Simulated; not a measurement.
**Metal on semiconductor: SiC/GaN/Hf**

Wanted: barrier heights, local density of states and T(E) for SiC/GaN/Hf. The semiconductor is SiC zinc blende(111), undoped, with its far face capped by hydrogen, and the metal is Hf hcp(0001), with GaN wurtzite(0001) between them (whole bilayers). After relaxation the nearest pair at the metal is Hf–Ga at 3.02 Å, at a slant. The common net has a side of 3.097 Å, which strains the semiconductor by +0.0 %, the layer between by -3.8 % and the metal by -3.2 %, against typed lattice constants near PBE's. The first steps treat the bulk crystals alone.

Program: an electronic-structure code. Level of theory: PBE DFT, plane waves, PAW files, in the first sound run; inputs show where later runs differ. Results are calculated unless marked as measured.

## 1. Set-up

Symmetry: F-43m, No. 216, cubic system. Conventional cell: a = 4.380 Å, b = 4.380 Å, c = 4.380 Å, α = 90.00°, β = 90.00°, γ = 90.00°. Si has 4 C at 1.90 Å nearest. Nearest to C lie 4 Si at 1.90 Å. Farther neighbours are not listed.

## 2. The strained electrode, 6 atoms, electrode SiC zinc blende(111)

The electrode is held to the junction's net and relaxed along the normal; its spacing is used for the ideal lead layers.

File input.yaml:

```yaml
crystal:
  lattice:
    - [3.097, 0.0, 0.0]
    - [-1.5485, 2.6820806755, 0.0]
    - [0.0, 0.0, 7.5866014998]
  atoms:
    - { symbol: Si, position: [0.0, 0.0, 0.0] }
    - { symbol: C, position: [0.0, 0.0, 0.25] }
    - { symbol: Si, position: [0.3333333333, 0.6666666667, 0.3333333333] }
    - { symbol: C, position: [0.3333333333, 0.6666666667, 0.5833333333] }
    - { symbol: Si, position: [0.6666666667, 0.3333333333, 0.6666666667] }
    - { symbol: C, position: [0.6666666667, 0.3333333333, 0.9166666667] }
kpoints:
  mp_grid: { grid: [12, 12, 4] }
scf:
  occupations: { method: fermi_dirac, width: 0.1 }
  max_iter: 150
hamiltonian:
  xc: pbe
relax:
  f_tol: 0.01
  max_steps: 40
  cell: { fix: [a, b, angles] }
```

Run with:

```sh
$ dft run input.yaml --threads 4 --pin off --max-ram 16384MiB --backend cpu --events-out ev --progress --plain --runs-dir out
```

Numbers of over 12 decimals in the logs are rounded to 6 here.

Log:

```text
Engine: dft, x86_64-unknown-linux-gnu
Pseudopotentials: kind: paw
Pseudopotential: Si, paw, valence charge 4, recommended cutoff 420 eV (normal), Si.paw
Pseudopotential: C, paw, valence charge 4, recommended cutoff 420 eV (normal), C.paw
Functional definition: PBE
  parameter kappa = 0.804
  parameter beta = 0.066725
  exchange = pbe_x(kappa = kappa, mu = beta*pi^2/3)
  correlation = pbe_c(beta = beta)
Crystal: 6 atoms, lattice volume = 63.017 Å³
Basis set: ecut = 420 eV, 1225 PW (Γ), exchange–correlation on 48×48×108 points (8 copies of the dense FFT grid, shifted against one another)
Bands: 18, of which v1, the nominal top of the filled ones, is band 12 counted from 1 (11 counted from 0)
Symmetry: 18 space group operations
Space group: R3m (ITA 160), of the structure as read, at distance tolerance 4.0e-5 Å
k-points: 69 of 576 (time reversal used)
Non-local potential: Si, projectors of the file, l = 0: 2, l = 1: 2, l = 2: 2
Non-local potential: C, projectors of the file, l = 0: 2, l = 1: 2, l = 2: 1
PAW form: soft (Blöchl's): semilocal exchange-correlation on the pseudo side does not see the compensation charge
PAW one-centre angular grid: Si, 110 points (default); XC on 64 Gauss nodes
PAW one-centre angular grid: C, 110 points (default); XC on 64 Gauss nodes
Initial density: superposition of atomic densities (neutral atoms: chi_scale 0, normalization atom), corrected by the library's trained network
Initial wavefunctions: pseudopotential atomic-orbital guess
Functional: x = pbe(κ = 0.804, μ = 0.219515), c = pbe(β = 0.066725)
SCF iter   1: F=—  HF=-2661.480582 eV  |F-HF|=—  |Δ(HF+E_count)|=         —  Δρ=2.38e-3  dr2=3.80e-3  ethr=1.77e-3  ⟨swp⟩=5.7  Hψ=7146  notcnv=0
preconditioner: auto → none  [insulator: Δε(μ)=1.348 eV  Ē_g=11.854 eV  σ=0.100 eV  W_gap=1.00  n_scr=4 (ndim 8)  ℏωp=22.9 eV  f_vac=0.000  D(μ)=0.00/eV (n_scr^D=0)  ε∞_Penn≈4.7]
SCF iter   2: F=—  HF=-2661.480515 eV  |F-HF|=—  |Δ(HF+E_count)|=   6.75e-5  Δρ=5.54e-4  dr2=5.85e-5  ethr=1.58e-5  ⟨swp⟩=2.3  Hψ=2588  notcnv=0
SCF iter   3: F=—  HF=-2661.480679 eV  |F-HF|=—  |Δ(HF+E_count)|=   1.64e-4  Δρ=2.58e-4  dr2=1.20e-5  ethr=2.44e-7  ⟨swp⟩=2.8  Hψ=1980  notcnv=0
iter 4 did not close the SCF: its close was put off for the readings that it lacked (scf_convergence_deferred on its scf_iter line)
SCF iter   4: F=-2661.480725 eV  HF=-2661.480725 eV  |F-HF|=1.88e-7  |Δ(HF+E_count)|=   4.61e-5  Δρ=1.36e-5  dr2=5.17e-8  ethr=5.01e-8  ⟨swp⟩=2.0  Hψ=1946  notcnv=0
iter 5 did not close the SCF: its close was put off for the readings that it lacked (scf_convergence_deferred on its scf_iter line)
SCF iter   5: F=-2661.480725 eV  HF=-2661.480725 eV  |F-HF|=7.41e-10  |Δ(HF+E_count)|=   2.12e-7  Δρ=1.49e-6  dr2=9.24e-10  ethr=2.16e-10  ⟨swp⟩=2.0  Hψ=1968  notcnv=0
SCF iter   6: F=-2661.480725 eV  HF=-2661.480725 eV  |F-HF|=2.86e-11  |Δ(HF+E_count)|=  8.76e-10  Δρ=2.40e-7  dr2=2.15e-11  ethr=3.85e-12  ⟨swp⟩=1.4  Hψ=3466  notcnv=0
SCF 1 converged in 6 iterations: F = -2661.480725 eV  dr2 = 2.15e-11
  greatest PAW one-centre occupation: 0.643 electrons in one spin orbital (limit 2), on the C atom at site 5 (counted from 0), in its partial waves of l = 0
relax step   1: F+E_penalty+E_count = -2661.48072521 eV  Δ(F+E_penalty+E_count) = +0.000e0 eV  max|allowed force component| = 6.019e-4 eV/Å  Δτ_max = 0.0000 Å  P = -0.028 GPa  Ω = 63.017 Å³  fix = [a, b, alpha, beta, gamma]  reactions: a -0.015, b -0.015 GPa  (6 SCF iters, dr2 threshold 1.00e-7 eV, accepted)
Crystal: 6 atoms, lattice volume = 63.013 Å³
Initial density: handed on by an earlier stage of this run
Initial wavefunctions: those handed on with the density
iter 1 solved again at ethr=1.37e-9 eV; its pass at ethr=3.10e-3 eV (dr2=3.29e-7 eV) is discarded
SCF iter   1: F=—  HF=-2661.480711 eV  |F-HF|=—  |Δ(HF+E_count)|=         —  Δρ=2.20e-5  dr2=3.34e-7  ethr=1.37e-9  ⟨swp⟩=2.6  Hψ=6856  notcnv=0
preconditioner: auto → none  [insulator: Δε(μ)=1.373 eV  Ē_g=11.864 eV  σ=0.100 eV  W_gap=1.00  n_scr=4 (ndim 8)  ℏωp=22.9 eV  f_vac=0.000  D(μ)=0.00/eV (n_scr^D=0)  ε∞_Penn≈4.7]
SCF iter   2: F=—  HF=-2661.480735 eV  |F-HF|=—  |Δ(HF+E_count)|=   2.39e-5  Δρ=5.92e-6  dr2=1.73e-8  ethr=1.37e-9  ⟨swp⟩=2.0  Hψ=2070  notcnv=0
iter 3 did not close the SCF: its close was put off for the readings that it lacked (scf_convergence_deferred on its scf_iter line)
SCF iter   3: F=-2661.480735 eV  HF=-2661.480735 eV  |F-HF|=8.55e-11  |Δ(HF+E_count)|=   4.46e-9  Δρ=1.91e-6  dr2=1.29e-9  ethr=7.19e-11  ⟨swp⟩=2.1  Hψ=2056  notcnv=0
iter 4 did not close the SCF: its close was put off for the readings that it lacked (scf_convergence_deferred on its scf_iter line)
SCF iter   4: F=-2661.480735 eV  HF=-2661.480735 eV  |F-HF|=1.64e-11  |Δ(HF+E_count)|=  4.00e-11  Δρ=3.09e-7  dr2=2.37e-11  ethr=5.39e-12  ⟨swp⟩=2.0  Hψ=2072  notcnv=0
iter 5 did not close the SCF: its close was put off for the readings that it lacked (scf_convergence_deferred on its scf_iter line)
SCF iter   5: F=-2661.480735 eV  HF=-2661.480735 eV  |F-HF|=9.09e-13  |Δ(HF+E_count)|=  1.96e-11  Δρ=2.92e-8  dr2=3.28e-13  ethr=1.00e-12  ⟨swp⟩=1.0  Hψ=1242  notcnv=0
iter 6 did not close the SCF: its close was put off for the readings that it lacked (scf_convergence_deferred on its scf_iter line)
SCF iter   6: F=-2661.480735 eV  HF=-2661.480735 eV  |F-HF|=1.36e-12  |Δ(HF+E_count)|=  1.36e-12  Δρ=5.76e-9  dr2=1.10e-14  ethr=1.00e-12  ⟨swp⟩=1.0  Hψ=1242  notcnv=0
SCF iter   7: F=-2661.480735 eV  HF=-2661.480735 eV  |F-HF|=9.09e-13  |Δ(HF+E_count)|=  4.55e-13  Δρ=1.24e-9  dr2=7.61e-16  ethr=1.00e-12  ⟨swp⟩=1.0  Hψ=2760  notcnv=0
SCF 2 converged in 7 iterations: F = -2661.480735 eV  dr2 = 7.61e-16
relax step   2: F+E_penalty+E_count = -2661.48073472 eV  Δ(F+E_penalty+E_count) = -9.504e-6 eV  max|allowed force component| = 1.022e-3 eV/Å  Δτ_max = 0.0000 Å  P = -0.011 GPa  Ω = 63.013 Å³  energy of the carried Pulay correction = +8.637e-6 eV  fix = [a, b, alpha, beta, gamma]  reactions: a -0.010, b -0.010 GPa  (7 SCF iters, dr2 threshold 7.10e-9 eV, accepted)
Initial wavefunctions: pseudopotential atomic-orbital guess (no wavefunctions were taken with the density)
iter 1 solved again at ethr=7.88e-8 eV; its pass at ethr=3.10e-3 eV (dr2=1.89e-5 eV) is discarded
SCF iter   1: F=—  HF=-2661.480711 eV  |F-HF|=—  |Δ(HF+E_count)|=         —  Δρ=4.10e-6  dr2=4.73e-9  ethr=7.88e-8  ⟨swp⟩=3.0  Hψ=10492  notcnv=0
eigensolver tolerance schedule: the retry pair's looser diagonalisation over-reported the residual by 3999.72 of it (diagonalisation noise at 0.11 of the residual, at the tolerance the schedule requests for it); recorded, not acted on — ethr = c·dr2/N_el stays at c = 1.0e-1
SCF iter   2: F=—  HF=-2661.480735 eV  |F-HF|=—  |Δ(HF+E_count)|=   2.39e-5  Δρ=2.24e-6  dr2=1.79e-9  ethr=1.97e-11  ⟨swp⟩=3.0  Hψ=2814  notcnv=0
SCF iter   3: F=—  HF=-2661.480735 eV  |F-HF|=—  |Δ(HF+E_count)|=  2.12e-10  Δρ=1.44e-6  dr2=6.54e-10  ethr=7.44e-12  ⟨swp⟩=1.0  Hψ=1242  notcnv=0
SCF iter   4: F=—  HF=-2661.480735 eV  |F-HF|=—  |Δ(HF+E_count)|=  4.32e-11  Δρ=9.20e-7  dr2=2.44e-10  ethr=2.72e-12  ⟨swp⟩=1.0  Hψ=1242  notcnv=0
SCF iter   5: F=—  HF=-2661.480735 eV  |F-HF|=—  |Δ(HF+E_count)|=  3.18e-12  Δρ=7.00e-7  dr2=1.37e-10  ethr=1.02e-12  ⟨swp⟩=1.0  Hψ=1242  notcnv=0
SCF iter   6: F=—  HF=-2661.480735 eV  |F-HF|=—  |Δ(HF+E_count)|=  1.36e-12  Δρ=5.38e-7  dr2=8.15e-11  ethr=1.00e-12  ⟨swp⟩=1.0  Hψ=1242  notcnv=0
iter 7 did not close the SCF: its close was put off for the readings that it lacked (scf_convergence_deferred on its scf_iter line)
SCF iter   7: F=-2661.480735 eV  HF=-2661.480735 eV  |F-HF|=3.18e-12  |Δ(HF+E_count)|=  1.82e-12  Δρ=2.87e-7  dr2=2.32e-11  ethr=1.00e-12  ⟨swp⟩=1.0  Hψ=1242  notcnv=0
iter 8 did not close the SCF: its close was put off for the readings that it lacked (scf_convergence_deferred on its scf_iter line)
SCF iter   8: F=-2661.480735 eV  HF=-2661.480735 eV  |F-HF|=1.36e-12  |Δ(HF+E_count)|=  9.09e-13  Δρ=1.05e-7  dr2=3.07e-12  ethr=1.00e-12  ⟨swp⟩=1.0  Hψ=1242  notcnv=0
iter 9 did not close the SCF: its close was put off for the readings that it lacked (scf_convergence_deferred on its scf_iter line)
SCF iter   9: F=-2661.480735 eV  HF=-2661.480735 eV  |F-HF|=9.09e-13  |Δ(HF+E_count)|=  9.09e-13  Δρ=3.65e-8  dr2=3.66e-13  ethr=1.00e-12  ⟨swp⟩=1.0  Hψ=1242  notcnv=0
iter 10 did not close the SCF: its close was put off for the readings that it lacked (scf_convergence_deferred on its scf_iter line)
SCF iter  10: F=-2661.480735 eV  HF=-2661.480735 eV  |F-HF|=1.82e-12  |Δ(HF+E_count)|=  1.82e-12  Δρ=3.81e-10  dr2=8.70e-17  ethr=1.00e-12  ⟨swp⟩=1.0  Hψ=1242  notcnv=0
SCF iter  11: F=-2661.480735 eV  HF=-2661.480735 eV  |F-HF|=2.27e-12  |Δ(HF+E_count)|=  2.73e-12  Δρ=4.02e-10  dr2=8.27e-17  ethr=1.00e-12  ⟨swp⟩=1.0  Hψ=2766  notcnv=0
SCF 3 converged in 11 iterations: F = -2661.480735 eV  dr2 = 8.27e-17
relax step   3: F+E_penalty+E_count = -2661.48073472 eV  Δ(F+E_penalty+E_count) = -4.547e-13 eV  max|allowed force component| = 1.022e-3 eV/Å  Δτ_max = 0.0000 Å  P = -0.012 GPa  Ω = 63.013 Å³  fix = [a, b, alpha, beta, gamma]  reactions: a -0.011, b -0.011 GPa  stress off target by 1.37e-2 GPa on what of the cell is left free  SCF on the basis re-selected at this cell (its energy is not comparable with the rows above)  (11 SCF iters)
basis re-selected at this cell: Δ(F+E_penalty+E_count) = -4.547e-13 eV, ΔP = -0.000 GPa vs the last step (what re-selecting the basis moved, of the pressure what is left beyond the Pulay correction that the steps carried, after the strain that the cell walked since its last selection, with what the two solves' SCF thresholds leave and, on support functions, any second-order correction that the steps lacked; it is no  [...]
SCF converged after 11 iterations
Free energy (F): -2661.480735 eV
Harris-Foulkes:  -2661.480735 eV  (|F-HF|=2.27e-12)
Internal energy: -2661.480680 eV  (E = F + TS)
E sigma→0 (E₀):  -2661.480708 eV
Entropy (-TS):   -0.000054 eV (-0.009 meV/atom)
Fermi energy:    10.071551 eV
--- Per-component energies (eV) ---
  E_band       = 82.509951
  E_kinetic    = 404.742827
  E_local      = -315.956988  (includes V_loc(G=0)·N_el)
  E_nonlocal   = 154.990211
  E_hartree    = 96.611039
  E_xc         = -315.708293
  E_vxc        = -327.066085  (∫ρ·V_xc dr)
  E_paw        = -1836.062422  (= ΣΔE_a)
  E_vpaw       = -27.422126  (= ΣTr[D̂ρ^β])
  E_aug_tail   = 0.000034  (compensation charges beyond the density's cutoff)
  E_ewald      = -850.097088
  E_smearing   = -0.000054  (= −TS)
  E_closure    = -0.000000  (closes the sum)
  Σ components = -2661.480735   (vs F -2661.480735, Δ=0.00e0)
--- Forces (eV/Å), atoms counted from 1 ---
  atom   1  Si    -0.00000000    -0.00000000     0.00102225
  atom   2  C      0.00000000     0.00000000    -0.00102213
  atom   3  Si     0.00000000    -0.00000000     0.00102225
  atom   4  C      0.00000000     0.00000000    -0.00102213
  atom   5  Si    -0.00000000    -0.00000000     0.00102225
  atom   6  C      0.00000000     0.00000000    -0.00102213
  max |Σ_I F_I| component: 3.53e-7 eV/Å
--- Stress (GPa, compression-positive) ---
       -0.010601      -0.000000       0.000000
       -0.000000      -0.010601       0.000000
        0.000000       0.000000      -0.013740
  P = ⅓ Tr σ = -0.0116 GPa (-0.116 kbar)
--- Relaxed structure (2 steps of the walk, 2 accepted, 1 SCFs on fresh bases) ---
  F+E_penalty+E_count = -2661.48073472 eV   max|allowed force component| = 1.022e-3 eV/Å   (the final SCF, on the basis selected at the relaxed cell)
  cell:  # Å, volume = 63.0125 Å³
    - [3.097000, 0, 0]
    - [-1.548500, 2.682081, 0]
    - [0, 0, 7.586017]
  atoms:
    - { symbol: Si, position: [0, 0, -3.8737420140314935e-6] }
    - { symbol: C, position: [0, 0, 0.250004] }
    - { symbol: Si, position: [0.333333, 0.666667, 0.333329] }
    - { symbol: C, position: [0.333333, 0.666667, 0.583337] }
    - { symbol: Si, position: [0.666667, 0.333333, 0.666663] }
    - { symbol: C, position: [0.666667, 0.333333, 0.916671] }
```

Run time: 4.8 s. Hardware: 4 threads of Intel Xeon Platinum 8488C (Sapphire Rapids), shared host; peak memory 0.49 GiB; 15 s of CPU time.

Little changed from the start: no atom moved by 0.005 Å and no cell edge by 0.1 %.

Numbers from this step:

```
free energy  : -2661.4807 eV
Fermi energy : 10.07 eV
pressure     : -0.01165 GPa
```

## 3. The strained electrode, 2 atoms, electrode Hf hcp(0001)

System of this step: Hf. The structure is hexagonal, space group P6_3/mmc (No. 194). Conventional cell: a = 3.097 Å, b = 3.097 Å, c = 5.164 Å, α = 90.00°, β = 90.00°, γ = 120.00°. Hf has 12 Hf at 3.10 to 3.14 Å nearest.

The electrode is held to the junction's net and relaxed along the normal; its spacing is used for the ideal lead layers.

input.yaml, the sections that differ from step 2:

```yaml
crystal:
  lattice:
    - [3.097, 0.0, 0.0]
    - [-1.5485, 2.6820806755, 0.0]
    - [0.0, 0.0, 5.1637828125]
  atoms:
    - { symbol: Hf, position: [0.0, 0.0, 0.0] }
    - { symbol: Hf, position: [0.3333333333, 0.6666666667, 0.5] }
kpoints:
  mp_grid: { grid: [12, 12, 6] }
# scf, hamiltonian, relax: as in step 2
```

Log:

```text
[...]
Crystal: 2 atoms, lattice volume = 42.892 Å³
Basis set: ecut = 420 eV, 833 PW (Γ), exchange–correlation on 48×48×72 points (8 copies of the dense FFT grid, shifted against one another)
Bands: 32, of which v1, the nominal top of the filled ones, is band 26 counted from 1 (25 counted from 0)
Symmetry: 24 space group operations
[...]
k-points: 76 of 864
[...]
SCF iter   1: F=—  HF=-31442.681874 eV  |F-HF|=—  |Δ(HF+E_count)|=         —  Δρ=3.05e-3  dr2=1.90e-3  ethr=1.77e-3  ⟨swp⟩=4.4  Hψ=8009  notcnv=0
[...]
SCF iter   6: F=-31442.682110 eV  HF=-31442.682110 eV  |F-HF|=7.82e-10  |Δ(HF+E_count)|=   3.29e-7  Δρ=1.27e-5  dr2=3.70e-8  ethr=1.92e-10  ⟨swp⟩=5.0  Hψ=9728  notcnv=0
SCF 1 converged in 6 iterations: F = -31442.682110 eV  dr2 = 3.70e-8
[...]
relax step   1: F+E_penalty+E_count = -31442.68210953 eV  Δ(F+E_penalty+E_count) = +0.000e0 eV  max|allowed force component| = 2.082e-16 eV/Å  Δτ_max = 0.0000 Å  P = +5.771 GPa  Ω = 42.892 Å³  fix = [a, b, alpha, beta, gamma]  reactions: a +7.989, b +7.989 GPa  (6 SCF iters, dr2 threshold 1.00e-7 eV, accepted)
Crystal: 2 atoms, lattice volume = 43.425 Å³
Basis set: ecut = 420 eV, 869 PW (Γ), exchange–correlation on 48×48×72 points (8 copies of the dense FFT grid, shifted against one another)
[...]
SCF iter   5: F=-31442.682272 eV  HF=-31442.682272 eV  |F-HF|=1.36e-9  |Δ(HF+E_count)|=   3.50e-7  Δρ=9.31e-6  dr2=2.53e-8  ethr=3.85e-10  ⟨swp⟩=4.5  Hψ=9115  notcnv=0
SCF 2 converged in 5 iterations: F = -31442.682272 eV  dr2 = 2.53e-8
relax step   2: F+E_penalty+E_count = -31442.68227229 eV  Δ(F+E_penalty+E_count) = -1.628e-4 eV  max|allowed force component| = 4.395e-16 eV/Å  Δτ_max = 0.0000 Å  P = +4.279 GPa  Ω = 43.425 Å³  energy of the carried Pulay correction = -1.584e-4 eV  fix = [a, b, alpha, beta, gamma]  reactions: a +6.971, b +6.971 GPa  (5 SCF iters, dr2 threshold 2.00e-7 eV, accepted)
Crystal: 2 atoms, lattice volume = 43.184 Å³
[...]
SCF iter   4: F=-31442.683201 eV  HF=-31442.683202 eV  |F-HF|=1.09e-7  |Δ(HF+E_count)|=   1.73e-6  Δρ=2.91e-5  dr2=1.96e-7  ethr=3.85e-10  ⟨swp⟩=3.3  Hψ=11321  notcnv=0
SCF 3 converged in 4 iterations: F = -31442.683201 eV  dr2 = 1.96e-7
relax step   3: F+E_penalty+E_count = -31442.68320148 eV  Δ(F+E_penalty+E_count) = -9.292e-4 eV  max|allowed force component| = 1.272e-16 eV/Å  Δτ_max = 0.0000 Å  P = +4.942 GPa  Ω = 43.184 Å³  energy of the carried Pulay correction = -8.690e-5 eV  fix = [a, b, alpha, beta, gamma]  reactions: a +7.427, b +7.427 GPa  (4 SCF iters, dr2 threshold 2.00e-7 eV, accepted)
[...]
SCF iter   7: F=-31442.683288 eV  HF=-31442.683288 eV  |F-HF|=3.64e-12  |Δ(HF+E_count)|=  1.46e-11  Δρ=1.52e-8  dr2=8.17e-14  ethr=1.00e-12  ⟨swp⟩=5.5  Hψ=11139  notcnv=0
SCF 4 converged in 7 iterations: F = -31442.683288 eV  dr2 = 8.17e-14
relax step   4: F+E_penalty+E_count = -31442.68328787 eV  Δ(F+E_penalty+E_count) = -8.639e-5 eV  max|allowed force component| = 1.272e-16 eV/Å  Δτ_max = 0.0000 Å  P = +4.942 GPa  Ω = 43.184 Å³  fix = [a, b, alpha, beta, gamma]  reactions: a +7.427, b +7.427 GPa  stress off target by 2.68e-2 GPa on what of the cell is left free  SCF on the basis re-selected at this cell (its energy is not comparable with the rows above)  (7 SCF iters)
[...]
SCF converged after 7 iterations
Free energy (F): -31442.683288 eV
[...]
Internal energy: -31442.623834 eV  (E = F + TS)
E sigma→0 (E₀):  -31442.653561 eV
Entropy (-TS):   -0.059454 eV (-29.727 meV/atom)
Fermi energy:    20.649192 eV
[...]
--- Stress (GPa, compression-positive) ---
        7.426951       0.000000       0.000000
        0.000000       7.426951       0.000000
        0.000000       0.000000      -0.026826
  P = ⅓ Tr σ = 4.9424 GPa (49.424 kbar)
--- Relaxed structure (3 steps of the walk, 3 accepted, 1 SCFs on fresh bases) ---
[...]
cell:  # Å, volume = 43.1840 Å³
    - [3.097000, 0, 0]
    - [-1.548500, 2.682081, 0]
    - [0, 0, 5.198882]
  atoms:
    - { symbol: Hf, position: [9.251858539620026e-18, -5.0885221963063406e-17, 0] }
    - { symbol: Hf, position: [0.333333, 0.666667, 0.5] }
```

Elapsed: 4.3 s, on 4 threads; peak memory 0.47 GiB; 13 s of CPU time.

Relaxation path:

| step | energy less that of the first step (eV) | largest force component (eV/Å) | pressure (GPa) | volume (Å³) |
| --- | --- | --- | --- | --- |
| 1 | 0.0000 | 0.0000 | 5.77 | 42.89 |
| 2 | -0.0002 | 0.0000 | 4.28 | 43.43 |
| 3 | -0.0011 | 0.0000 | 4.94 | 43.18 |
| 4* | -0.0012 | 0.0000 | 4.94 | 43.18 |

Relaxation steps marked * repeat the geometry before them on a plane-wave basis chosen anew for their cell, so energy and pressure can jump there.

The run keeps the 24 symmetry operations that it works with, so distortions that break them were not tested.

| conventional cell, symmetrised | before | after | change |
| --- | --- | --- | --- |
| a (Å) | 3.097 | 3.097 | -0.0 % |
| b (Å) | 3.097 | 3.097 | -0.0 % |
| c (Å) | 5.164 | 5.199 | +0.7 % |
| volume (Å³/atom) | 21.45 | 21.59 | +0.7 % |

The relaxed structure:

```xyz
2
Lattice="3.0970 0.0000 0.0000 -1.5485 2.6821 0.0000 0.0000 0.0000 5.1989" Properties=species:S:1:pos:R:3 pbc="T T T"
Hf    0.0000    0.0000    0.0000
Hf    0.0000    1.7881    2.5994
```

Numbers from this step:

| Item | Value |
| --- | --- |
| free energy | -31442.6833 eV |
| Fermi energy | 20.65 eV |
| pressure | 4.942 GPa |

The cell grew by 0.7 % in volume.

(Continued in part 2 of 5.)

[Logs are printed without paths, hosts, clocks, repeated set-up lines and the standing remarks that a program may print on its own settings, such as how far it seeks lower states.]

[Hosts, paths, dates, database ids (printed as entryN), source tags and the programs' standing remarks are cut or masked in the printed files.]
